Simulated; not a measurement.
# BiOBr (P4/nmm): the gap under strain at three levels, part 2 of 4

Does the cheap functional get the change of gap under strain right for BiOBr (P4/nmm)?

A semilocal functional, HSE06 and G0W0, plane waves, PAW. Known limits of the many-body steps: not at the basis limit; no spin-orbit coupling; coarse k mesh.

So far. Step 4 (Unstrained: G0W0): The gap on the mesh goes from 2.66 eV to 3.36 eV, a correction of +0.70 eV. Between the two edge states, bare exchange in place of the xc potential would open the gap by 6.55 eV, and correlation takes back 5.85 eV. The start differs from the 2.54 eV found before because this mesh misses an edge. Step 5 (Unstrained: HSE06): The gap stands +0.49 eV against r2SCAN.

The database entry behind the starting cell differs from later determinations by our own check (0.1 to 0.3 % short, probably kX units), so it need not match the best structure at ambient conditions.

## (6) Hydrostatic +3.0 %: relaxing the ions

This step: DFT, r2SCAN, plane waves, PAW.

The cell differs from the one that the last finished run ended in (a 3.916 → 4.033 Å, b 3.916 → 4.033 Å, c 8.077 → 8.319 Å).

input.yaml reads:

```yaml
crystal:
  lattice:
    - [4.03348, 0.0, 0.0]
    - [0.0, 4.03348, 0.0]
    - [0.0, 0.0, 8.31931]
  atoms:
    - { symbol: Bi, position: [0.0, 0.5, 0.1540396362] }
    - { symbol: Bi, position: [0.5, 0.0, 0.8459603638] }
    - { symbol: Br, position: [0.0, 0.5, 0.6552617623] }
    - { symbol: Br, position: [0.5, 0.0, 0.3447382377] }
    - { symbol: O, position: [0.0, 0.0, 0.0] }
    - { symbol: O, position: [0.5, 0.5, 0.0] }
kpoints:
  mp_grid: { grid: [6, 6, 4] }
hamiltonian:
  xc: r2scan
scf:
  occupations: { method: fermi_dirac, width: 0.02 }
relax:
  f_tol: 0.01
```

Command:

```
$ dft run input.yaml --threads 3 --pin off --max-ram 92160MiB --backend cuda --events-out ev --progress --plain --runs-dir out --devices 1 --max-vram 13GiB
```

Numbers of over 12 decimals in the logs are rounded to 6 here.

The log of the run:

```text
GPUs: using 1 of 1 available (devices: 1).
[...]
GPU FFT provider: cuFFT
GPU libraries: cuBLAS 13.8.2, cuFFT 12.4.0, cuSOLVER 12.3.4
Crystal: 6 atoms, lattice volume = 135.347 Å³
Basis set: ecut = 500 eV, 3487 PW (Γ), exchange–correlation on 120×120×256 points (64 copies of the dense FFT grid, shifted against one another)
Bands: 34, of which v1, the nominal top of the filled ones, is band 28 counted from 1 (27 counted from 0)
[...]
max |Σ_I F_I| component: 0.00e0 eV/Å
--- Relaxed structure (6 steps of the walk, 5 accepted, 0 SCFs on fresh bases) ---
  F+E_penalty+E_count = -31547.16227516 eV   max|allowed force component| = 9.173e-4 eV/Å
  atoms:
    - { symbol: Bi, position: [0, 0.5, 0.144960] }
    - { symbol: Bi, position: [0.5, 0, 0.855040] }
    - { symbol: Br, position: [0, 0.5, 0.670278] }
    - { symbol: Br, position: [0.5, 0, 0.329722] }
    - { symbol: O, position: [0, 0, -1.390118071472119e-19] }
    - { symbol: O, position: [0.5, 0.5, -1.390118071472119e-19] }
[key lines of the parts left out:]
SCF converged after 2 iterations
Free energy (F): -31547.162275 eV
Fermi energy:    7.116444 eV
```

Run time: 13 s. Hardware: 1 × NVIDIA H100 80GB HBM3 (shared by 6 runs) with 3 threads of AMD EPYC 7R13 (Zen 3), shared host; peak memory 0.98 GiB; 9.4 s of CPU time.

Step by step:

```csv
step,energy less that of the first step (eV),largest force component (eV/Å)
1,0.0000,0.9239
2,0.0066,1.3534
3,-0.0993,0.1514
4,-0.1064,0.0731
5,-0.1073,0.0009
6,-0.1073,0.0009
```

Relaxation step 2 was tried and not accepted.

Forces are held to the 16 operations that the run works with; a distortion that breaks them can't arise in this run.

The atoms that moved most (Å):

```csv
atom,dx,dy,dz,length
Br4,0.000,0.000,-0.125,0.125
Br3,0.000,0.000,0.125,0.125
Bi1,0.000,0.000,-0.076,0.076
Bi2,0.000,0.000,0.076,0.076
```

The relaxed structure:

```xyz
6
Lattice="4.0335 0.0000 0.0000 0.0000 4.0335 0.0000 0.0000 0.0000 8.3193" Properties=species:S:1:pos:R:3 pbc="T T T"
Bi    0.0000    2.0167    1.2060
Bi    2.0167    0.0000    7.1133
Br    0.0000    2.0167    5.5763
Br    2.0167    0.0000    2.7431
O     0.0000    0.0000    0.0000
O     2.0167    2.0167    0.0000
```

## (7) Hydrostatic +3.0 %: r2SCAN

input.yaml reads:

```yaml
crystal:
  lattice:
    - [4.03348, 0.0, 0.0]
    - [0.0, 4.03348, 0.0]
    - [0.0, 0.0, 8.31931]
  atoms:
    - { symbol: Bi, position: [0.0, 0.5, 0.1449602457] }
    - { symbol: Bi, position: [0.5, 0.0, 0.8550397543] }
    - { symbol: Br, position: [0.0, 0.5, 0.6702784125] }
    - { symbol: Br, position: [0.5, 0.0, 0.3297215875] }
    - { symbol: O, position: [0.0, 0.0, 0.0] }
    - { symbol: O, position: [0.5, 0.5, 0.0] }
kpoints:
  mp_grid: { grid: [6, 6, 4] }
  band_path:
    path:
      - [0.0, 0.0, 0.0]
      - [0.0, 0.5, 0.0]
      - [0.5, 0.5, 0.0]
      - [0.0, 0.0, 0.5]
      - [0.0, 0.5, 0.5]
      - [0.5, 0.5, 0.5]
      - [0.0, 0.4, 0.5]
    npoints: 1
hamiltonian:
  xc: r2scan
scf:
  occupations: { method: fermi_dirac, width: 0.02 }
  n_extra_bands: 6
output:
  eigenvalues: true
  forces: true
  stress: true
```

The log of the run:

```text
[...]
GPUs: using 1 of 1 available (devices: 1).
[...]
GPU FFT provider: cuFFT
GPU libraries: cuBLAS 13.8.2, cuFFT 12.4.0, cuSOLVER 12.3.4
Crystal: 6 atoms, lattice volume = 135.347 Å³
Basis set: ecut = 500 eV, 3487 PW (Γ), exchange–correlation on 120×120×256 points (64 copies of the dense FFT grid, shifted against one another)
[...]
k-point 0: bands = [... 24 lower, 5.2066, 5.2126, 5.2126, 5.4810, 8.4684, 9.3225, 11.3625, 11.3625, ... 2 higher]
  k-point 1: bands = [... 24 lower, 5.1379, 5.4269, 5.4269, 5.6305, 8.3760, 9.0435, 11.3135, 11.3135, ... 2 higher]
  k-point 2: bands = [... 24 lower, 5.2629, 5.5228, 5.5228, 5.8181, 8.2958, 8.7497, 11.2657, 11.2657, ... 2 higher]
  k-point 29: bands = [... 24 lower, 4.8093, 4.8093, 5.1919, 5.1919, 10.3475, 10.3475, 11.5270, 11.5270, ... 2 higher]
[key lines of the parts left out:]
SCF converged after 7 iterations
Free energy (F): -31547.162275 eV
Fermi energy:    7.116442 eV
P = ⅓ Tr σ = -2.6375 GPa (-26.375 kbar)
```

Elapsed: 6.8 s, on 1 × NVIDIA H100 80GB HBM3 (shared by 6 runs) with 3 threads; peak memory 1.1 GiB.

This step gave:

```yaml
pressure: -2.637 GPa
gap: 2.378 eV
valence_top_at: k = (0.000, 0.400, 0.500)
conduction_bottom_at: Z
least_direct_gap: 2.478 eV
```

The gap is indirect, with the least direct gap 0.10 eV higher.

## (8) Hydrostatic +3.0 %: G0W0

This step: G0W0 on r2SCAN, plane waves, PAW.

input.yaml, the sections that differ from step 7:

```yaml
kpoints:
  mp_grid: { grid: [4, 4, 2] }
scf:
  occupations: { method: fixed }
gw:
  n_empty_bands: 465
  ecut_chi: 140
  qp_bands: [v2, c2]
  qp_kpoints: band_edges
  screening: { model: contour_deformation }
# crystal, hamiltonian: as in step 7
# output: removed
```

The log of the run:

```text
GPUs: using 1 of 1 available (devices: 1).
[...]
GPU FFT provider: cuFFT
GPU libraries: cuBLAS 13.8.2, cuFFT 12.4.0, cuSOLVER 12.3.4
Crystal: 6 atoms, lattice volume = 135.347 Å³
Basis set: ecut = 500 eV, 3487 PW (Γ), exchange–correlation on 120×120×256 points (64 copies of the dense FFT grid, shifted against one another)
Bands: 34, of which v1, the nominal top of the filled ones, is band 28 counted from 1 (27 counted from 0)
[...]
1    30      8.7484    -8.8861    -3.6517   -12.7302  0.8167     8.9411     8.9408  root
[...]
10    27      5.4020   -19.8245     2.6917   -16.4335  0.7544     4.6927     4.7027  root
    10    28      5.4020   -19.8245     2.6917   -16.4335  0.7544     4.6927     4.7027  root
    10    29      9.9420   -10.3483    -3.5915   -14.2519  0.8077    10.2551    10.2541  root
    10    30      9.9420   -10.3483    -3.5915   -14.2519  0.8077    10.2551    10.2541  root
[key lines of the parts left out:]
SCF converged after 7 iterations
Free energy (F): -31547.153380 eV
Fermi energy:    5.903822 eV
```

Wall time 20 s (1 × NVIDIA H100 80GB HBM3 (shared by 6 runs) with 3 threads); peak memory 2 GiB.

Numbers from this step:

```
bands summed                                 : 493
RPA ε∞ on this mesh (eigenvalues)            : 4.055, 6.086, 6.086
plane waves in the screening matrix          : 509
G0W0 gap on the mesh                         : 3.120 eV
k of the valence top                         : 0, -0.5, -0.5
k of the conduction bottom                   : 0, 0, -0.5
starting gap on the mesh                     : 2.391 eV
least direct G0W0 gap on the computed points : 3.433 eV
```

The gap on the mesh goes from 2.39 eV to 3.12 eV, a correction of +0.73 eV. Between the two edge states, bare exchange in place of the xc potential would open the gap by 6.66 eV, and correlation takes back 5.93 eV.

## (9) Hydrostatic +3.0 %: HSE06

This step: DFT, HSE06, plane waves, PAW.

input.yaml: that of step 8 with these lines changed.

```diff
@@ -14,11 +14,22 @@
   mp_grid: { grid: [4, 4, 2] }
+  band_path:
+    path:
+      - [0.0, 0.0, 0.0]
+      - [0.0, 0.5, 0.0]
+      - [0.5, 0.5, 0.0]
+      - [0.0, 0.0, 0.5]
+      - [0.0, 0.5, 0.5]
+      - [0.5, 0.5, 0.5]
+      - [0.0, 0.4, 0.5]
+    npoints: 1
 hamiltonian:
-  xc: r2scan
+  xc: hse06
 scf:
   occupations: { method: fixed }
-gw:
-  n_empty_bands: 465
-  ecut_chi: 140
-  qp_bands: [v2, c2]
-  qp_kpoints: band_edges
-  screening: { model: contour_deformation }
+  n_extra_bands: 6
+output:
+  eigenvalues: true
+  write_density: true
+  write_potential: true
+  elf: true
+  volumetric_format: npy
```

The log of the run:

```text
[...]
GPUs: using 1 of 1 available (devices: 1).
[...]
GPU FFT provider: cuFFT
GPU libraries: cuBLAS 13.8.2, cuFFT 12.4.0, cuSOLVER 12.3.4
Crystal: 6 atoms, lattice volume = 135.347 Å³
Basis set: ecut = 420 eV, 2651 PW (Γ)
Bands: 34, of which v1, the nominal top of the filled ones, is band 28 counted from 1 (27 counted from 0)
Symmetry: 16 space group operations
[...]
k-points: 12 of 32
[...]
Fermi energy:    5.505050 eV
[...]
--- Band table (eV; the first three rows and the last of 12) ---
  k-point 0: bands = [... 24 lower, 4.7505, 4.7629, 4.7629, 5.0012, 8.6013, 9.4876, 11.5832, 11.5832, ... 2 higher]
  k-point 1: bands = [... 24 lower, 4.7071, 5.0872, 5.0872, 5.3974, 8.4264, 8.8751, 11.4798, 11.4798, ... 2 higher]
  k-point 2: bands = [... 24 lower, 4.9341, 4.9561, 5.2949, 5.3848, 10.2044, 10.5473, 10.7979, 11.3396, ... 2 higher]
  k-point 11: bands = [... 24 lower, 4.1755, 4.1755, 4.7101, 4.7101, 10.5091, 10.5091, 11.8296, 11.8296, ... 2 higher]
[key lines of the parts left out:]
Free energy (F): -31506.384896 eV
```

Run time: 19 s. Hardware: 1 × NVIDIA H100 80GB HBM3 (shared by 6 runs) with 3 threads; peak memory 1.2 GiB; 26 s of CPU time.

Numbers from this step:

- gap: 2.891 eV
- valence top at: k = (0.000, 0.400, 0.500)
- conduction bottom at: Z
- least direct gap: 3.029 eV

The gap stands +0.51 eV against r2SCAN.

## (10) Hydrostatic +2.0 %: relaxing the ions

This step: DFT, r2SCAN, plane waves, PAW.

The cell differs from the one that the last finished run ended in (a 4.033 → 3.994 Å, b 4.033 → 3.994 Å, c 8.319 → 8.239 Å).

input.yaml reads:

```yaml
crystal:
  lattice:
    - [3.99432, 0.0, 0.0]
    - [0.0, 3.99432, 0.0]
    - [0.0, 0.0, 8.23854]
  atoms:
    - { symbol: Bi, position: [0.0, 0.5, 0.1540396362] }
    - { symbol: Bi, position: [0.5, 0.0, 0.8459603638] }
    - { symbol: Br, position: [0.0, 0.5, 0.6552617623] }
    - { symbol: Br, position: [0.5, 0.0, 0.3447382377] }
    - { symbol: O, position: [0.0, 0.0, 0.0] }
    - { symbol: O, position: [0.5, 0.5, 0.0] }
kpoints:
  mp_grid: { grid: [6, 6, 4] }
hamiltonian:
  xc: r2scan
scf:
  occupations: { method: fermi_dirac, width: 0.02 }
relax:
  f_tol: 0.01
```

The log of the run:

```text
GPUs: using 1 of 1 available (devices: 1).
[...]
GPU FFT provider: cuFFT
GPU libraries: cuBLAS 13.8.2, cuFFT 12.4.0, cuSOLVER 12.3.4
Crystal: 6 atoms, lattice volume = 131.443 Å³
Basis set: ecut = 500 eV, 3343 PW (Γ), exchange–correlation on 120×120×256 points (64 copies of the dense FFT grid, shifted against one another)
Bands: 34, of which v1, the nominal top of the filled ones, is band 28 counted from 1 (27 counted from 0)
[...]
--- Relaxed structure (5 steps of the walk, 5 accepted, 0 SCFs on fresh bases) ---
  F+E_penalty+E_count = -31547.21291774 eV   max|allowed force component| = 6.269e-4 eV/Å
  atoms:
    - { symbol: Bi, position: [0, 0.500000, 0.148091] }
    - { symbol: Bi, position: [0.500000, 0, 0.851909] }
    - { symbol: Br, position: [0, 0.500000, 0.664915] }
    - { symbol: Br, position: [0.500000, 0, 0.335085] }
    - { symbol: O, position: [0, 0, -1.228278345013966e-19] }
    - { symbol: O, position: [0.500000, 0.500000, -1.228278345013967e-19] }
[key lines of the parts left out:]
SCF converged after 2 iterations
Free energy (F): -31547.212918 eV
Fermi energy:    7.584347 eV
```

The job ended after 9.8 s (1 × NVIDIA H100 80GB HBM3 (shared by 6 runs) with 3 threads; peak memory 0.98 GiB; 8.6 s of CPU time).

Step by step:

```csv
step,energy less that of the first step (eV),largest force component (eV/Å)
1,0.0000,0.6451
2,-0.0016,0.8833
3,-0.0473,0.0606
4,-0.0482,0.0160
5,-0.0483,0.0006
```

The run keeps the 16 symmetry operations that it works with, so distortions that break them were not tested.

The atoms that moved most (Å):

```csv
atom,dx,dy,dz,length
Br4,0.000,0.000,-0.080,0.080
Br3,0.000,0.000,0.080,0.080
Bi1,0.000,0.000,-0.049,0.049
Bi2,0.000,0.000,0.049,0.049
```

## (11) Hydrostatic +2.0 %: r2SCAN

input.yaml reads:

```yaml
crystal:
  lattice:
    - [3.99432, 0.0, 0.0]
    - [0.0, 3.99432, 0.0]
    - [0.0, 0.0, 8.23854]
  atoms:
    - { symbol: Bi, position: [0.0, 0.5, 0.1480905425] }
    - { symbol: Bi, position: [0.5, 0.0, 0.8519094575] }
    - { symbol: Br, position: [0.0, 0.5, 0.6649149699] }
    - { symbol: Br, position: [0.5, 0.0, 0.3350850301] }
    - { symbol: O, position: [0.0, 0.0, 0.0] }
    - { symbol: O, position: [0.5, 0.5, 0.0] }
kpoints:
  mp_grid: { grid: [6, 6, 4] }
  band_path:
    path:
      - [0.0, 0.0, 0.0]
      - [0.0, 0.5, 0.0]
      - [0.5, 0.5, 0.0]
      - [0.0, 0.0, 0.5]
      - [0.0, 0.5, 0.5]
      - [0.5, 0.5, 0.5]
      - [0.0, 0.4, 0.5]
    npoints: 1
hamiltonian:
  xc: r2scan
scf:
  occupations: { method: fermi_dirac, width: 0.02 }
  n_extra_bands: 6
output:
  eigenvalues: true
  forces: true
  stress: true
  write_density: true
  write_potential: true
  elf: true
  volumetric_format: npy
```

The log of the run:

```text
[...]
GPUs: using 1 of 1 available (devices: 1).
[...]
GPU FFT provider: cuFFT
GPU libraries: cuBLAS 13.8.2, cuFFT 12.4.0, cuSOLVER 12.3.4
Crystal: 6 atoms, lattice volume = 131.443 Å³
Basis set: ecut = 500 eV, 3343 PW (Γ), exchange–correlation on 120×120×256 points (64 copies of the dense FFT grid, shifted against one another)
[...]
k-point 0: bands = [... 24 lower, 5.5274, 5.6058, 5.6058, 5.8166, 8.9973, 9.8583, 11.8086, 11.8086, ... 2 higher]
  k-point 1: bands = [... 24 lower, 5.4936, 5.8073, 5.8073, 6.0174, 8.8922, 9.5666, 11.7494, 11.7494, ... 2 higher]
  k-point 2: bands = [... 24 lower, 5.5923, 5.9120, 5.9120, 6.2367, 8.8043, 9.2550, 11.6919, 11.6919, ... 2 higher]
  k-point 29: bands = [... 24 lower, 5.2513, 5.2513, 5.4943, 5.4943, 10.8192, 10.8192, 12.0492, 12.0492, ... 2 higher]
[key lines of the parts left out:]
SCF converged after 7 iterations
Free energy (F): -31547.212918 eV
Fermi energy:    7.584356 eV
P = ⅓ Tr σ = -1.4774 GPa (-14.774 kbar)
```

It took 7.5 s on 1 × NVIDIA H100 80GB HBM3 (shared by 6 runs) with 3 threads; peak memory 1.1 GiB; 6.3 s of CPU time.

This step gave:

| Item | Value |
| --- | --- |
| pressure | -1.477 GPa |
| gap | 2.431 eV |
| valence top at | k = (0.000, 0.400, 0.500) |
| conduction bottom at | Z |
| least direct gap | 2.568 eV |

The gap is indirect, with the least direct gap 0.14 eV higher.

## (12) Hydrostatic +2.0 %: G0W0

This step: G0W0 on r2SCAN, plane waves, PAW.

input.yaml, the sections that differ from step 11:

```yaml
kpoints:
  mp_grid: { grid: [4, 4, 2] }
scf:
  occupations: { method: fixed }
gw:
  n_empty_bands: 465
  ecut_chi: 140
  qp_bands: [v2, c2]
  qp_kpoints: band_edges
  screening: { model: contour_deformation }
# crystal, hamiltonian: as in step 11
# output: removed
```

The log of the run:

```text
GPUs: using 1 of 1 available (devices: 1).
[...]
GPU FFT provider: cuFFT
GPU libraries: cuBLAS 13.8.2, cuFFT 12.4.0, cuSOLVER 12.3.4
Crystal: 6 atoms, lattice volume = 131.443 Å³
Basis set: ecut = 500 eV, 3343 PW (Γ), exchange–correlation on 120×120×256 points (64 copies of the dense FFT grid, shifted against one another)
Bands: 34, of which v1, the nominal top of the filled ones, is band 28 counted from 1 (27 counted from 0)
[...]
1    30      9.2537    -9.0100    -3.6936   -12.8916  0.8184     9.4420     9.4416  root
[...]
10    27      5.7410   -19.8724     2.6851   -16.4903  0.7577     5.0348     5.0442  root
    10    28      5.7410   -19.8724     2.6851   -16.4903  0.7577     5.0348     5.0442  root
    10    29     10.3378   -10.2825    -3.6058   -14.1862  0.8100    10.6366    10.6357  root
    10    30     10.3378   -10.2825    -3.6058   -14.1862  0.8100    10.6366    10.6357  root
[key lines of the parts left out:]
SCF converged after 7 iterations
Free energy (F): -31547.204165 eV
Fermi energy:    6.323503 eV
```

The job ended after 24 s (1 × NVIDIA H100 80GB HBM3 (shared by 6 runs) with 3 threads; peak memory 2 GiB).

This step gave:

| Quantity | Value |
| --- | --- |
| bands summed | 493 |
| RPA ε∞ on this mesh (eigenvalues) | 4.231, 6.115, 6.115 |
| plane waves in the screening matrix | 483 |
| G0W0 gap on the mesh | 3.200 eV |
| k of the valence top | 0, -0.5, -0.5 |
| k of the conduction bottom | 0, 0, -0.5 |
| starting gap on the mesh | 2.479 eV |
| least direct G0W0 gap on the computed points | 3.509 eV |

The gap on the mesh goes from 2.48 eV to 3.20 eV, a correction of +0.72 eV. Between the two edge states, bare exchange in place of the xc potential would open the gap by 6.62 eV, and correlation takes back 5.90 eV. The start differs from the 2.43 eV found before because this mesh misses an edge.

## (13) Hydrostatic +2.0 %: HSE06

This step: DFT, HSE06, plane waves, PAW.

input.yaml: that of step 12 with these lines changed.

```diff
@@ -14,11 +14,18 @@
   mp_grid: { grid: [4, 4, 2] }
+  band_path:
+    path:
+      - [0.0, 0.0, 0.0]
+      - [0.0, 0.5, 0.0]
+      - [0.5, 0.5, 0.0]
+      - [0.0, 0.0, 0.5]
+      - [0.0, 0.5, 0.5]
+      - [0.5, 0.5, 0.5]
+      - [0.0, 0.4, 0.5]
+    npoints: 1
 hamiltonian:
-  xc: r2scan
+  xc: hse06
 scf:
   occupations: { method: fixed }
-gw:
-  n_empty_bands: 465
-  ecut_chi: 140
-  qp_bands: [v2, c2]
-  qp_kpoints: band_edges
-  screening: { model: contour_deformation }
+  n_extra_bands: 6
+output:
+  eigenvalues: true
```

The log of the run:

```text
[...]
GPUs: using 1 of 1 available (devices: 1).
[...]
GPU FFT provider: cuFFT
GPU libraries: cuBLAS 13.8.2, cuFFT 12.4.0, cuSOLVER 12.3.4
Crystal: 6 atoms, lattice volume = 131.443 Å³
Basis set: ecut = 420 eV, 2579 PW (Γ)
Bands: 34, of which v1, the nominal top of the filled ones, is band 28 counted from 1 (27 counted from 0)
Symmetry: 16 space group operations
[...]
k-points: 12 of 32
[...]
Fermi energy:    5.926069 eV
[...]
--- Band table (eV; the first three rows and the last of 12) ---
  k-point 0: bands = [... 24 lower, 5.0637, 5.1530, 5.1530, 5.3494, 9.1277, 10.0225, 12.0267, 12.0267, ... 2 higher]
  k-point 1: bands = [... 24 lower, 5.0348, 5.4735, 5.4735, 5.8201, 8.9308, 9.3751, 11.9027, 11.9027, ... 2 higher]
  k-point 2: bands = [... 24 lower, 5.3228, 5.4118, 5.6634, 5.8158, 10.7583, 11.0773, 11.2360, 11.7776, ... 2 higher]
  k-point 11: bands = [... 24 lower, 4.6093, 4.6093, 5.0063, 5.0063, 10.9799, 10.9799, 12.3445, 12.3445, ... 2 higher]
[key lines of the parts left out:]
Free energy (F): -31506.436841 eV
```

Wall time 15 s (1 × NVIDIA H100 80GB HBM3 (shared by 6 runs) with 3 threads); peak memory 1.2 GiB.

This step gave:

- gap: 2.936 eV
- valence top at: k = (0.000, 0.400, 0.500)
- conduction bottom at: Z
- least direct gap: 3.111 eV

The gap stands +0.51 eV against r2SCAN.

(Part 2 of 4 ends here.)

[Paths, hosts, dates, memory and timing lines, banners, echoed tables and standing remarks are left out of the program output.]

[Logs are printed without paths, hosts, clocks, repeated set-up lines and the standing remarks that a program may print on its own settings, such as how far it seeks lower states.]

[Runs of the session that timed out or met a known fault of the program may be left out.]

[Cells called generated may have been cut or substituted from an entry of the Crystallography Open Database or the Materials Project.]

[Hosts, paths, dates, database ids (printed as entryN), source tags and the programs' standing remarks are cut or masked in the printed files.]
